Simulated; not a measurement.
## Residual resistivity of an alloy: Al(111) with 4 layers of random Al-Au, 2x2

Aim: the residual resistivity of a random alloy, from Al(111) with 4 layers of random Al-Au, 2x2 and longer regions.

Calculated with an electronic-structure code; plane-wave DFT, PBE, PAW files; ballistic transport by layer matching (Landauer), zero bias; PAW set soft_1.

Most raw output is cut from this account.

## Step 1: The starting structure

The cell holds 40 atoms: 36 Al and 4 Au. Cell: a = 5.725 Å, b = 5.725 Å, c = 23.429 Å, α = 93.5°, β = 86.5°, γ = 120.0°. It derives from Al. Regions: lead, 24 atoms (24 Al); scattering region, 16 atoms (4 Au and 12 Al). The structure is stacked along c, and the current runs across the ab planes.

## Step 2: With 4 alloy layers

In 4 layers a share of 0.25 of the sites is given to Au at random. The layers about the cell's end stay perfect and serve as the lead. Disorder leaves little or no symmetry, which makes such runs dear. Energies from -0.05 to 0.05 eV in steps of 0.05 eV are too few for the program's thermal sum, so it prints no conductance; for a metal the transmission near the Fermi level serves, at a fraction of the cost.

input.yaml

```yaml
crystal:
  lattice:
    - [5.7246940741, 0.0, 0.0]
    - [-2.862347037, 4.957730497, 0.0]
    - [1.4311735185, -0.8262884162, 23.3709656917]
  atoms:
    - { symbol: Al, position: [0.9916666667, 0.0083333333, 0.05] }
    - { symbol: Al, position: [0.9916666667, 0.5083333333, 0.05] }
    - { symbol: Al, position: [0.4916666667, 0.0083333333, 0.05] }
    - { symbol: Al, position: [0.4916666667, 0.5083333333, 0.05] }
    - { symbol: Al, position: [0.1416666667, 0.3583333333, 0.15] }
    - { symbol: Al, position: [0.1416666667, 0.8583333333, 0.15] }
    - { symbol: Al, position: [0.6416666667, 0.3583333333, 0.15] }
    - { symbol: Al, position: [0.6416666667, 0.8583333333, 0.15] }
[... 28 atom lines left out ...]
    - { symbol: Al, position: [0.8416666667, 0.1583333333, 0.95] }
    - { symbol: Al, position: [0.8416666667, 0.6583333333, 0.95] }
    - { symbol: Al, position: [0.3416666667, 0.1583333333, 0.95] }
    - { symbol: Al, position: [0.3416666667, 0.6583333333, 0.95] }
kpoints:
  mp_grid: { grid: [5, 5, 1] }
hamiltonian:
  xc: pbe
  pseudopotentials: { kind: paw, paw: { folder: soft_1 } }
scf:
  occupations: { method: fermi_dirac, width: 0.1 }
output:
  transmission:
    leads: [[0, 4]]
    kmesh: [10, 10]
    e_range: [-0.05, 0.05]
    de: 0.05
  write_potential: true
  write_density: true
  volumetric_format: npy
```

Run with:

```console
$ dft run input.yaml --threads 4 --pin off --max-ram 15360MiB --backend cpu --events-out ev --progress --plain --runs-dir out
```

Run time: 3 min. Hardware: 4 threads of Arm Neoverse V2, shared host; peak memory 2.1 GiB.

This step gave:

```
free energy                                    : -71957.3201 eV
energy at zero smearing                        : -71957.0658 eV
Fermi energy                                   : 9.407 eV
cell area                                      : 28.38 Å²
transmission per spin nearest the Fermi level  : 3.079
open channels per spin nearest the Fermi level : 5.41
step of the lead's potential                   : 26.4 meV
```

Per spin. The transmission, zone mean by energy, zero at the Fermi level:

```csv
energy (eV),"transmission, zone mean"
-0.0500,2.99
0.0000,3.08
0.0500,3.15
```

Per spin. Open channels, zone mean, lead against energy, zero at the Fermi level:

```csv
energy (eV),"open channels, zone mean, lead"
-0.0500,5.23
0.0000,5.41
0.0500,5.59
```

Transmission over k1 and k2. At 0.0000 eV from the Fermi level.

Values, 10 rows by 10 columns:
```
2.84 3.45 3.35 2.83 2.99 3.39 2.68 2.85 2.85 2.74
2.88 3.35 1.88 3.65 3.78 2.75 3.33 2.68 2.86 2.85
2.68 2.83 3.65 3.76 3.63 3.66 3.61 2.93 2.68 2.85
2.73 2.99 3.78 3.63 3.41 3.42 3.35 3.61 3.33 2.68
1.63 3.39 2.75 3.66 3.42 3.62 3.42 3.66 2.75 3.39
2.73 2.68 3.33 3.61 3.35 3.42 3.41 3.63 3.78 2.99
2.68 2.85 2.68 2.93 3.61 3.66 3.63 3.76 3.65 2.83
2.88 2.85 2.86 2.68 3.33 2.75 3.78 3.65 1.88 3.35
2.84 2.74 2.85 2.85 2.68 3.39 2.99 2.83 3.35 3.45
1.92 2.84 2.88 2.68 2.73 1.63 2.73 2.68 2.88 2.84
```
Columns: k1 (b1) from -0.5 to 0.4; rows upwards: k2 (b2) from -0.5 to 0.4.

Open channels over k1 and k2. At 0.0000 eV from the Fermi level.

Ten even steps from '_' (3.00) to '@' (7.00):
```
++####++####++__::__
::##++@@@@++##::::::
::++@@@@@@@@@@++::__
++##@@@@####@@@@##++
::##++@@##@@##@@++##
++++##@@@@####@@@@##
::__::++@@@@@@@@@@++
::::::::##++@@@@++##
++__::__++####++####
::++::::++::++::::++
```
Columns: k1 (b1) from -0.5 to 0.4; rows upwards: k2 (b2) from -0.5 to 0.4.

Over the solved energies the transmission per spin lies between 2.99 and 3.15, out of 5.41 channels of the lead on average (up to 5.59). The log calls the step of a lead's potential too much.

## Step 3: With 8 alloy layers

In 8 layers a share of 0.25 of the sites is given to Au at random. A fresh draw is used; the growth of the resistance with length is what counts.

System of this step: Al(111) with 8 layers of random Al-Au, 2x2. The cell holds 56 atoms: 48 Al and 8 Au. Cell: a = 5.725 Å, b = 5.725 Å, c = 32.761 Å, α = 87.5°, β = 92.5°, γ = 120.0°. It derives from Al. Regions: lead, 24 atoms (24 Al); scattering region, 32 atoms (24 Al and 8 Au). The structure is stacked along c, and the current runs across the ab planes.

input.yaml

```yaml
crystal:
  lattice:
    - [5.7246940741, 0.0, 0.0]
    - [-2.862347037, 4.957730497, 0.0]
    - [-1.4311735185, 0.8262884162, 32.7193519684]
  atoms:
    - { symbol: Al, position: [0.005952381, 0.994047619, 0.0357142857] }
    - { symbol: Al, position: [0.005952381, 0.494047619, 0.0357142857] }
    - { symbol: Al, position: [0.505952381, 0.994047619, 0.0357142857] }
    - { symbol: Al, position: [0.505952381, 0.494047619, 0.0357142857] }
    - { symbol: Al, position: [0.1845238095, 0.3154761905, 0.1071428571] }
    - { symbol: Al, position: [0.1845238095, 0.8154761905, 0.1071428571] }
    - { symbol: Al, position: [0.6845238095, 0.3154761905, 0.1071428571] }
    - { symbol: Al, position: [0.6845238095, 0.8154761905, 0.1071428571] }
[... 44 atom lines left out ...]
    - { symbol: Al, position: [0.3273809524, 0.1726190476, 0.9642857143] }
    - { symbol: Al, position: [0.3273809524, 0.6726190476, 0.9642857143] }
    - { symbol: Al, position: [0.8273809524, 0.1726190476, 0.9642857143] }
    - { symbol: Al, position: [0.8273809524, 0.6726190476, 0.9642857143] }
kpoints:
  mp_grid: { grid: [5, 5, 1] }
hamiltonian:
  xc: pbe
  pseudopotentials: { kind: paw, paw: { folder: soft_1 } }
scf:
  occupations: { method: fermi_dirac, width: 0.1 }
output:
  transmission:
    leads: [[0, 4]]
    kmesh: [10, 10]
    e_range: [-0.05, 0.05]
    de: 0.05
  write_potential: true
  write_density: true
  volumetric_format: npy
```

Elapsed: 8.1 min, on 4 threads; peak memory 4.3 GiB.

This step gave:

| Item | Value |
| --- | --- |
| free energy | -131013.9741 eV |
| energy at zero smearing | -131013.5899 eV |
| Fermi energy | 10.02 eV |
| transmission per spin nearest the Fermi level | 2.492 |
| open channels per spin nearest the Fermi level | 5.59 |
| step of the lead's potential | 23.5 meV |

Per spin. The transmission, zone mean by energy, zero at the Fermi level:

```
energy (eV)  transmission, zone mean
    -0.0500                     2.42
     0.0000                     2.49
     0.0500                     2.51
```

Over the solved energies the transmission per spin lies between 2.42 and 2.51, out of 5.49 channels of the lead on average (up to 5.59).

## Step 4: With 12 alloy layers

In 12 layers a share of 0.25 of the sites is given to Au at random. A fresh draw is used; the growth of the resistance with length is what counts.

System of this step: Al(111) with 12 layers of random Al-Au, 2x2. The cell holds 72 atoms: 60 Al and 12 Au. Cell: a = 5.725 Å, b = 5.725 Å, c = 42.068 Å, α = 90.0°, β = 90.0°, γ = 120.0°. It derives from Al. Regions: lead, 24 atoms (24 Al); scattering region, 48 atoms (36 Al and 12 Au). The structure is stacked along c, and the current runs across the ab planes.

input.yaml

```yaml
crystal:
  lattice:
    - [5.7246940741, 0.0, 0.0]
    - [-2.862347037, 4.957730497, 0.0]
    - [0.0, 0.0, 42.0677382451]
  atoms:
    - { symbol: Al, position: [0.0, 0.0, 0.0277777778] }
    - { symbol: Al, position: [0.0, 0.5, 0.0277777778] }
    - { symbol: Al, position: [0.5, 0.0, 0.0277777778] }
    - { symbol: Al, position: [0.5, 0.5, 0.0277777778] }
    - { symbol: Al, position: [0.1666666667, 0.3333333333, 0.0833333333] }
    - { symbol: Al, position: [0.1666666667, 0.8333333333, 0.0833333333] }
    - { symbol: Al, position: [0.6666666667, 0.3333333333, 0.0833333333] }
    - { symbol: Al, position: [0.6666666667, 0.8333333333, 0.0833333333] }
[... 60 atom lines left out ...]
    - { symbol: Al, position: [0.3333333333, 0.1666666667, 0.9722222222] }
    - { symbol: Al, position: [0.3333333333, 0.6666666667, 0.9722222222] }
    - { symbol: Al, position: [0.8333333333, 0.1666666667, 0.9722222222] }
    - { symbol: Al, position: [0.8333333333, 0.6666666667, 0.9722222222] }
kpoints:
  mp_grid: { grid: [5, 5, 1] }
hamiltonian:
  xc: pbe
  pseudopotentials: { kind: paw, paw: { folder: soft_1 } }
scf:
  occupations: { method: fermi_dirac, width: 0.1 }
output:
  transmission:
    leads: [[0, 4]]
    kmesh: [10, 10]
    e_range: [-0.05, 0.05]
    de: 0.05
  write_potential: true
  write_density: true
  volumetric_format: npy
```

Run time: 12 min. Hardware: 4 threads; peak memory 7.1 GiB; 48 min of CPU time.

Numbers from this step:

```
free energy                                    : -190070.6290 eV
energy at zero smearing                        : -190070.1191 eV
Fermi energy                                   : 10.37 eV
transmission per spin nearest the Fermi level  : 2.290
open channels per spin nearest the Fermi level : 5.53
step of the lead's potential                   : 18.6 meV
```

Per spin. Transmission, zone mean against energy, zero at the Fermi level:

```csv
energy (eV),"transmission, zone mean"
-0.0500,2.22
0.0000,2.29
0.0500,2.29
```

Over the solved energies the transmission per spin lies between 2.22 and 2.29, out of 5.47 channels of the lead on average (up to 5.59).

## Step 5: Resistance against length

This step: plane-wave DFT, PBE, PAW files; ballistic transport by layer matching (Landauer), zero bias; residual resistivity from the slope of the area resistance, atoms on the host's lattice; PAW set soft_1.

Numbers from this step:

| Item | Value |
| --- | --- |
| resistivity | 23.06 µΩ cm |
| intercept | 0.3265 fΩ m² |
| scatter about the fit | 0.03835 fΩ m² |

Resistance, by row:

| run | length (Å) | T | channels N | RA (fΩ m²) |
| --- | --- | --- | --- | --- |
| n4 | 9.348 | 3.073 | 5.41 | 0.515 |
| n8 | 18.7 | 2.477 | 5.49 | 0.8119 |
| n12 | 28.05 | 2.267 | 5.47 | 0.9461 |

Area resistance against length of the alloy:

```csv
length of the alloy (Å),area resistance (fΩ m²)
9.35,0.515
18.70,0.812
28.05,0.946
```

The area resistance goes from 0.51 to 0.95 fΩ m² between 9.3 and 28.0 Å, a slope of 23 µΩ cm.

By hand from the end points: (0.9461 − 0.5150) fΩ m² / (28.05 − 9.35) Å = 23 µΩ cm, since 1 fΩ m² per Å is 1000 µΩ cm.

## Step 6: Summary of results

| Quantity | Value |
| --- | --- |
| resistivity from the slope | 23.1 µΩ cm |
| area resistance over 9.35 Å | 0.515 fΩ m² |
| area resistance over 18.7 Å | 0.812 fΩ m² |
| area resistance over 28.0 Å | 0.946 fΩ m² |

The slope gives 23 µΩ cm. The points scatter by 0.038 fΩ m² about the line, with one random draw a length in a 2x2 cell, so the slope is a rough value. The lead's own channel count moves between the runs (5.41, 5.49 and 5.47), which shifts RA and the slope too. Read with a model of isotropic scattering on a spherical Fermi surface and the lead's 1.5×10¹⁵ S/m², this slope means a mean free path near 23 Å; over these lengths the model's slope is within 3 % of its bulk resistivity. The atoms sit on the host's lattice, so scattering by size misfit is left out. Spin-orbit coupling is left out, which matters for Au. A lead's potential steps by up to 26 meV from period to period, which the log calls too much, so longer leads could move the result.

[Logs are printed without paths, hosts, clocks, repeated set-up lines and the standing remarks that a program may print on its own settings, such as how far it seeks lower states.]

[Hosts, paths, dates, database ids (printed as entryN), source tags and the programs' standing remarks are cut or masked in the printed files.]
